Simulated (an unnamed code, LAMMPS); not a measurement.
# How settings change the result for glassy 33Al2O3-67P2O5 (mol %) (57 atoms), part 3 of 3

One fixed geometry of glassy 33Al2O3-67P2O5 (mol %) (57 atoms) is solved on a ladder of settings. A setting counts as converged where the r.m.s. difference of forces stays under 1 % of the r.m.s. force.

unnamed code; Kohn-Sham DFT, PBE, PAW (set soft_2), plane waves.

The cell: 6 Al, 12 P and 39 O. The quench rate of 60 K/ps is many orders above laboratory rates. The starting topology of bonds comes from the classical model. The Brillouin zone is sampled at Γ only, in a cell whose shortest periodic width is 9 Å.

So far. Step 8 (A changed input): The fault in the input: an unknown accuracy word (support_functions.accuracy = "fast"). The fix is to type low, medium or high. Step 9 (Other settings): Forces differ from the reference by 256 meV/Å r.m.s., 19 % of their size, far over a tolerance of 1 %; the pressure by +3.6 GPa and the gap by -0.082 eV.

### Step 11. The reference in detail

The comparisons rest on this run, so its electronic structure is set out here.

Neighbours are counted within 1.98 Å (O-P), 2.27 Å (O-Al).

Length of the force by element and coordination:

```csv
element,coordination,atoms,mean length of the force (eV/Å),spread,least,most
Al,all,6,2.52,0.596,1.67,3.66
O,all,39,1.64,0.887,0.316,3.77
O,1,6,0.820,0.192,0.492,1.11
O,2,33,1.79,0.883,0.316,3.77
P,all,12,3.04,1.25,1.21,6.18
```

Löwdin charges by element and coordination (they lack the spilled electrons, 0.089 e an atom on average):

```csv
element,coordination,atoms,mean charge (e),spread,least,most
Al,all,6,1.43,0.0249,1.40,1.46
O,all,39,-0.786,0.0635,-0.926,-0.680
O,1,6,-0.872,0.0496,-0.926,-0.783
O,2,33,-0.770,0.0521,-0.866,-0.680
P,all,12,2.26,0.0506,2.15,2.32
```

Density of states as counts of states in windows of 1 eV (from the Fermi level), total and the larger projections:

```csv
from (eV),to (eV),total,O p,P p,O s
-14,-13,6.3,4.1,1.1,0.4
-13,-12,3.9,2.5,0.7,0.3
-12,-11,7.3,5.0,0.7,0.4
-11,-10,12.0,8.5,1.3,0.8
-10,-9,16.0,11.5,1.8,1.2
-9,-8,16.7,13.2,1.4,0.9
-8,-7,26.2,22.5,1.5,0.9
-7,-6,21.5,18.7,1.1,0.7
-6,-5,33.0,29.5,1.3,1.0
-5,-4,31.8,29.3,0.7,0.7
-4,-3,22.9,21.5,0.4,0.3
-3,-2,15.4,14.4,0.4,0.1
-2,-1,9.1,8.5,0.2,0.1
-1,0,4.0,3.9,0.0,0.0
0,1,2.0,0.2,0.4,0.4
1,2,1.1,0.1,0.2,0.2
2,3,6.0,0.8,1.2,1.0
3,4,7.4,0.8,2.2,1.1
4,5,14.5,1.7,4.3,1.7
```

Between -26 and -14 eV lie 84 more states.

The levels nearest the highest filled one (over half full), pooled over k-points and spins:

```csv
level less the highest filled one (eV),occupation
-1.45,2
-0.922,2
-0.828,2
-0.681,2
-0.226,2
0,2
1.01,0
2.49,0
2.75,0
3.10,0
3.49,0
4.04,0
```

Valence density in the ac plane at fractional y = 0.127, with atoms of Al and P and O within 0.2 Å of it. It is the smooth field of the valence electrons, not physical close to the nuclei.

Values in e/Å³, 13 rows by 16 columns, each cell a mean:
```
0.7 0.4 0.2 0.3 0.2 0.1 0.1 0.3 0.4 0.2 0.4 1.5 1.2 0.3 0.1 0.4
0.2 0.1 0.0 0.0 0.0 0.0 0.0 0.0 0.0 0.0 0.1 0.2 0.2 0.1 0.1 0.2
0.0 0.0 0.0 0.0 0.1 0.1 0.0 0.0 0.0 0.0 0.0 0.0 0.1 0.6 0.8 0.3
0.1 0.1 0.1 0.1 0.3 0.2 0.1 0.0 0.0 0.0 0.0 0.0 0.3 3.1 5.1 1.0
0.5 1.3 0.7 0.3 0.4 0.3 0.1 0.0 0.0 0.0 0.0 0.0 0.2 1.5 2.6 0.9
1.9 6.1 3.2 0.7 1.1 2.0 1.0 0.1 0.0 0.0 0.0 0.0 0.1 0.4 0.6 0.5
0.7 1.7 0.9 0.3 1.0 2.8 1.6 0.2 0.0 0.0 0.0 0.0 0.2 1.0 1.2 0.6
0.1 0.1 0.1 0.1 0.1 0.3 0.2 0.0 0.0 0.0 0.0 0.0 0.3 1.3 1.1 0.3
0.2 0.8 0.6 0.1 0.0 0.0 0.0 0.0 0.0 0.0 0.0 0.1 0.1 0.2 0.2 0.1
0.8 4.8 3.5 0.4 0.0 0.0 0.0 0.0 0.0 0.1 0.3 0.4 0.1 0.0 0.0 0.1
0.4 2.0 1.7 0.4 0.1 0.0 0.0 0.1 0.2 0.4 0.8 0.6 0.2 0.0 0.0 0.1
0.2 0.5 0.7 0.7 0.3 0.1 0.1 0.2 0.6 0.3 0.5 0.5 0.2 0.0 0.0 0.1
0.6 0.6 0.8 1.2 0.5 0.1 0.1 0.5 1.1 0.7 0.8 1.6 1.0 0.2 0.1 0.3
```
Columns run along a (9.3 Å), rows up along c (9.3 Å). Atoms in or near the plane, at fractional coordinates: Al at (0.87, 0.89), P at (0.61, 0.09), O at (0.88, 0.70), O at (0.09, 0.56), O at (0.11, 0.25).

Electrostatic potential energy in the ac plane at fractional y = 0.127, with atoms of Al and P and O within 0.2 Å of it. With pseudopotentials it is smooth inside the atoms' cores, unlike the true potential.

Ten even steps from '_' (-45 eV) to '@' (10 eV), each cell a mean:
```
%%%%@@@@@@@@@@@@@@@@@@@@@@@@%%%%%%%%++==********##%%
@@@@@@@@@@@@@@@@@@@@@@@@@@@@@@@@@@@@%%##****####**##
@@@@@@@@@@@@@@@@@@@@@@@@@@@@@@@@@@@@@@%%****%%##**##
@@@@@@@@@@@@@@@@@@@@@@@@@@@@@@@@@@@@@@%%##++******##
@@@@@@@@@@@@@@@@@@@@@@@@@@@@@@@@@@@@@@@@%%##****##%%
@@@@@@@@@@@@@@@@@@@@@@@@@@@@@@@@@@@@@@@@@@##==--**@@
@@@@@@@@@@@@@@@@@@@@@@@@@@@@@@@@@@@@@@@@@@++..__--%%
@@@@@@@@%%%%%%%%%%@@@@@@@@@@@@@@@@@@@@@@@@++..__--%%
####****##******##%%@@@@@@@@@@@@@@@@@@@@@@%%++--==**
++::__..++++--==**##%%@@@@@@@@@@@@@@@@@@@@%%++::__..
--..____==++--------**@@@@@@@@@@@@@@@@@@@@##==______
++==::--####**++....==@@@@@@@@@@@@@@@@@@@@##++..__..
##%%%%%%%%%%%%##++==##@@@@@@@@@@@@@@@@@@@@##======++
%%@@@@@@@@@@@@@@@@@@@@@@@@@@@@@@@@@@@@@@@@**==++##%%
@@@@@@@@@@@@@@@@@@@@@@@@@@@@@@@@@@@@@@@@@@%%##%%%%@@
@@@@@@@@@@@@@@@@@@@@@@@@@@@@@@@@@@@@@@@@@@@@@@@@@@@@
@@%%++++%%@@@@@@@@@@@@@@@@@@@@@@@@@@@@@@@@@@@@@@@@@@
@@++....++@@@@@@@@@@@@@@@@@@@@@@@@@@@@@@@@@@@@@@@@@@
@@**::..++@@@@@@@@@@@@@@@@@@%%%%%%%%%%@@@@@@@@@@@@@@
@@%%**++##%%@@@@@@@@@@@@@@%%**====**##%%@@@@@@@@@@@@
@@%%++----**%%@@@@@@@@@@@@##::____::**%%@@@@@@@@@@@@
@@##--____==%%@@@@@@@@@@%%**..______**%%@@@@@@@@@@@@
@@%%++::::++##@@@@@@@@@@%%##::____::**%%@@@@@@@@@@@@
@@%%%%######%%@@@@@@@@@@%%##**====**====##%%%%%%@@@@
```
Columns run along a (9.3 Å; values clipped at the 3rd and 97th percentile), rows up along c (9.3 Å). Atoms in or near the plane, at fractional coordinates: Al at (0.87, 0.89), P at (0.61, 0.09), O at (0.88, 0.70), O at (0.09, 0.56), O at (0.11, 0.25).

Mean Löwdin charges: Al +1.43, O -0.79, P +2.26 e (they miss 1.6 % of the electrons, so they add up to more than the cell's charge).

### Step 12. Distances and neighbours

Bonds and neighbours are counted at the geometry of the runs.

Density 2.42 g/cm³, 13.92 Å³ an atom.

Pair distribution functions g(r), in bins of 0.2 Å:

```csv
r (Å),total,O-O,O-P,O-Al,P-P,P-Al,Al-Al
1.40,0.45,0.00,1.55,0.00,0.00,0.00,0.00
1.60,3.71,0.00,12.11,1.45,0.00,0.00,0.00
1.80,1.24,0.00,0.00,8.55,0.00,0.00,0.00
2.00,0.05,0.00,0.00,0.36,0.00,0.00,0.00
2.20,0.00,0.00,0.00,0.00,0.00,0.00,0.00
2.40,1.12,2.40,0.00,0.00,0.00,0.00,0.00
2.60,1.42,2.98,0.09,0.00,0.00,0.00,0.00
2.80,0.64,1.22,0.17,0.00,0.55,0.00,0.00
3.00,1.08,1.53,0.38,0.45,1.90,2.33,0.00
3.20,0.84,0.60,0.54,0.38,1.77,6.03,0.00
3.40,0.52,0.40,0.64,0.46,0.00,1.95,0.00
3.60,0.91,0.55,1.19,1.76,0.35,1.02,0.00
3.80,1.01,0.57,1.49,1.88,0.61,0.32,0.00
4.00,1.24,0.56,2.17,2.12,0.00,0.82,1.05
4.20,1.20,0.82,1.38,2.15,0.99,1.23,0.98
4.40,0.94,0.96,1.04,0.56,1.81,0.23,0.94
```

Bonds by pair of elements; cutoffs follow the first minimum of g(r), held within bounds set by covalent radii, and pairs that aren't listed don't count as bonded:

```csv
pair A-B,cutoff (Å),bonds,mean length (Å),spread (Å),shortest (Å),B about A,A about B
O-P,1.98,48,1.54,0.035,1.48,1.23,4
O-Al,2.27,24,1.77,0.069,1.66,0.615,4
```

How many atoms have how many bonded neighbours:

```csv
element,mean,1,2,4
Al,4,0,0,6
O,1.85,6,33,0
P,4,0,0,12
```

Bond angles, per cent of each kind in bins of 5°:

```csv
angle (°),O-P-O,O-Al-O,Al-O-P
90–95,0.0,2.8,0.0
95–100,5.6,8.3,0.0
100–105,15.3,22.2,0.0
105–110,30.6,27.8,0.0
110–115,34.7,13.9,0.0
115–120,12.5,13.9,0.0
120–125,1.4,5.6,0.0
125–130,0.0,2.8,0.0
130–135,0.0,0.0,0.0
135–140,0.0,0.0,8.3
140–145,0.0,2.8,12.5
145–150,0.0,0.0,16.7
150–155,0.0,0.0,12.5
155–160,0.0,0.0,16.7
160–165,0.0,0.0,16.7
165–170,0.0,0.0,4.2
170–175,0.0,0.0,12.5
```

Bond angles (no mean is given where the spread exceeds 20°):

```csv
angle,count,mean (°),spread (°)
O-P-O,72,109,5.6
O-Al-O,36,109,9.5
Al-O-P,24,155,10.4
P-O-P,9,158,14.2
```

Oxygen atoms by the number of network formers (Si, P, Ge, B, Al, As, Ga) bound to them:

```csv
network formers bound to O,O atoms,per cent
0,0,0
1,6,15.4
2,33,84.6
```

Network units: each former by its oxygen neighbours and how many of them bridge to another former:

```csv
former,O neighbours,bridging O,atoms
P,4,2,1
P,4,3,4
P,4,4,7
Al,4,4,6
```

Bond length by coordination (bonds to H left out):

```csv
element,coordination,atoms,mean bond length (Å)
O,1,6,1.50
O,2,33,1.62
```

Rings of the network by King's shortest-path rule, up to 12 atoms, one path for each pair of neighbours; H, halogens, alkali and alkaline-earth atoms are left out, and the last column divides by all other atoms, bonded or not:

```csv
ring size (atoms),rings,per network atom
8,2,0.035
10,5,0.088
12,3,0.053
```

For some of the pairs, g(r) has its first main peak near 2.5 Å (O-O), 1.5 Å (O-P), 1.8 Å (O-Al), 3.1 Å (P-P) and 3.2 Å (P-Al). With the cutoffs above, all Al atoms have 4, 85 % of O atoms have 2 and all P atoms have 4 bonded neighbours. The O-P-O angle averages 109° with a spread of 6°. 85 % of the oxygens bridge two formers (P and Al) and 15 % are non-bridging. The commonest P unit has 4 oxygens, 4 of them shared with other formers (7 of 12 atoms). Rings of 10 atoms are the most common (50 % of those counted); sizes run from 8 to 12, where the search stops.

Local excerpt of 10 atoms (numbers count through the whole input) about Al6, one of the 6 Al atoms; x, y, z are measured from there.

```csv
atom,x,y,z,distance (Å),bonds,Löwdin charge (e),Fx,Fy,Fz (eV/Å)
Al6,0.00,0.00,0.00,0.00,4,1.40,2.90,-1.84,1.26
O35,-1.30,0.52,0.90,1.67,2,-0.80,-1.47,0.26,1.34
O39,0.21,-1.70,0.21,1.72,2,-0.87,-0.72,1.11,0.70
O19,0.09,0.16,-1.72,1.73,2,-0.79,-0.34,-0.40,-2.17
O28,1.42,0.75,0.81,1.80,2,-0.82,-0.93,1.12,-0.59
P11,-2.44,0.15,1.88,3.08,4,2.27,0.38,1.25,-2.11
P8,0.82,-3.02,-0.37,3.15,4,2.15,-2.28,1.17,-1.66
P15,2.51,0.52,1.88,3.18,4,2.21,-0.55,-0.26,2.61
P9,0.58,0.34,-3.16,3.23,4,2.32,-1.30,-0.66,3.74
O54,-1.12,2.83,-1.26,3.29,2,-0.68,0.31,-0.86,-0.47
```

The column of bonds counts only the pairs O-P within 1.98 Å, O-Al within 2.27 Å; other neighbours, such as metal atoms beside each other in a compound, aren't counted, and periodic images can show an atom twice.

### Step 13. What came out

| Quantity | Value |
| --- | --- |
| free energy per atom | -604.3924 eV/atom |
| pressure | 1.985 GPa |
| r.m.s. force component | 1.337 eV/Å |
| gap (highest filled to lowest empty level) | 1.01 eV |
| wall time of the 6 DFT runs | 2.3 min |

In words: No finished run tests a higher cutoff or a denser k-mesh on its own, so convergence there is open. Of the numerical variants, support functions medium (0.060 %) and cutoff 350 eV (0.56 %) stay within 1 % of the reference; basis.ecutwfc = "250 eV", crystal.symmetry.detect = false and scf.occupations.width = 0.025 (19 %) lies over 1 %. Among the changes of functional, dispersion, potentials or spin set against this reference, functional RPBE moves the forces most, by 70 meV/Å r.m.s. (5.3 %). At 57 atoms the run with support functions medium takes roughly 15 times the time of plane waves (whose run also made extra analyses, so the like-for-like ratio is larger), in 15 SCF cycles against 10. In energy the support functions at preset levels lie below plane waves at 420 eV. Their grid holds more waves than that cutoff, so part of the difference is likely the reference's own basis error.

Between filled and empty levels lie 1.01 eV (at Γ alone); a semilocal functional tends to put such gaps too low. In a disordered cell it changes from sample to sample, and tail or defect levels can set it. With the cutoffs above, all Al atoms have 4, 85 % of O atoms have 2 and all P atoms have 4 bonded neighbours. 85 % of the oxygens bridge two formers (P and Al) and 15 % are non-bridging.

Caveats: The force components of 1.3 eV/Å r.m.s. hold both thermal displacement and the mismatch between the potential that made the cell and DFT. The stress is far from hydrostatic: its diagonal is 1.7, 4.5, -0.3 GPa, compression counted positive. The pressure of 2.0 GPa is that of one thermal frame, in which the classical model's bond lengths enter as well as the volume, without the kinetic term.

Wall times in the study that this comes from, which may hold more runs than are used here (Al2P4O13, 57 atoms), on shared hosts:

| program | run | level | k-mesh | cutoff | hardware | wall time |
| --- | --- | --- | --- | --- | --- | --- |
| unnamed code | SCF and DOS | PBE | 1×1×1 | 420 eV | 4 threads of Arm Neoverse V2 | 7.3 s |
| unnamed code | SCF and DOS | RPBE | 1×1×1 | 420 eV | 4 threads of Arm Neoverse V2 | 6.9 s |
| unnamed code | SCF and DOS | PBE | 1×1×1 | 350 eV | 4 threads of Arm Neoverse V2 | 5.4 s |
| unnamed code | SCF and DOS | PBE, medium-accuracy support functions | 1×1×1 | 464 eV | 4 threads of Arm Neoverse V2 | 1.8 min |
| unnamed code | SCF and DOS | revPBE | 1×1×1 | 420 eV | 4 threads of Arm Neoverse V2 | 6.2 s |
| unnamed code | SCF and DOS (altered settings) | PBE | 1×1×1 | 250 eV | 4 threads of Arm Neoverse V2 | 4 s |

[Logs are printed without paths, hosts, clocks, repeated set-up lines and the standing remarks that a program may print on its own settings, such as how far it seeks lower states.]

[Hosts, paths, dates, database ids (printed as entryN), source tags and the programs' standing remarks are cut or masked in the printed files.]
